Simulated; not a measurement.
# Calculated records

**Ti2NF2 monolayer: the cell at rest**

The cell holds 5 atoms: 1 N, 2 Ti and 2 F. Cell: a = 3.015 Å, b = 3.015 Å, c = 33.200 Å, α = 90.0°, β = 90.0°, γ = 120.0°. Vacuum lies along c.

```xyz
5
Lattice="3.0153 0.0000 0.0000 -1.5077 2.6113 0.0000 0.0000 0.0000 33.2000" Properties=species:S:1:pos:R:3
N     0.0000    0.0000   10.0000
Ti    0.0000    1.7409   11.0647
Ti    1.5077    0.8704    8.9353
F     1.5077    0.8704   12.3013
F     0.0000    1.7409    7.6987
```

- method: DFT PBEsol, scalar-relativistic, plane waves, PAW
- program: unnamed code
- settings of one run: cutoff 420 eV, 18×18×1 k-mesh, Methfessel-Paxton occupations, smearing width 0.15 eV
- cost: 4 runs, 46 s in all on 8 threads of Arm Neoverse V2, shared host (the runs of this entry)
- notes: This run has no spin polarisation although its electron count is odd. Values taken over the cell’s volume include its vacuum. The program’s warnings: xc potential rough in thin density. The starting cell was built on a prototype and not taken from a measurement.
- space group after relaxation (within 0.01 Å): P-3m1
- lattice constant a: 3.015 Å
- lattice constant b: 3.015 Å
- area per atom: 1.57 Å²

The largest force component left is 0.22 meV/Å, within the tolerances set. The relaxation keeps the symmetry of its start, so it says nothing on stability against lower symmetry.

[Logs are printed without paths, hosts, clocks, repeated set-up lines and the standing remarks that a program may print on its own settings, such as how far it seeks lower states.]

[Hosts, paths, dates, database ids (printed as entryN), source tags and the programs' standing remarks are cut or masked in the printed files.]
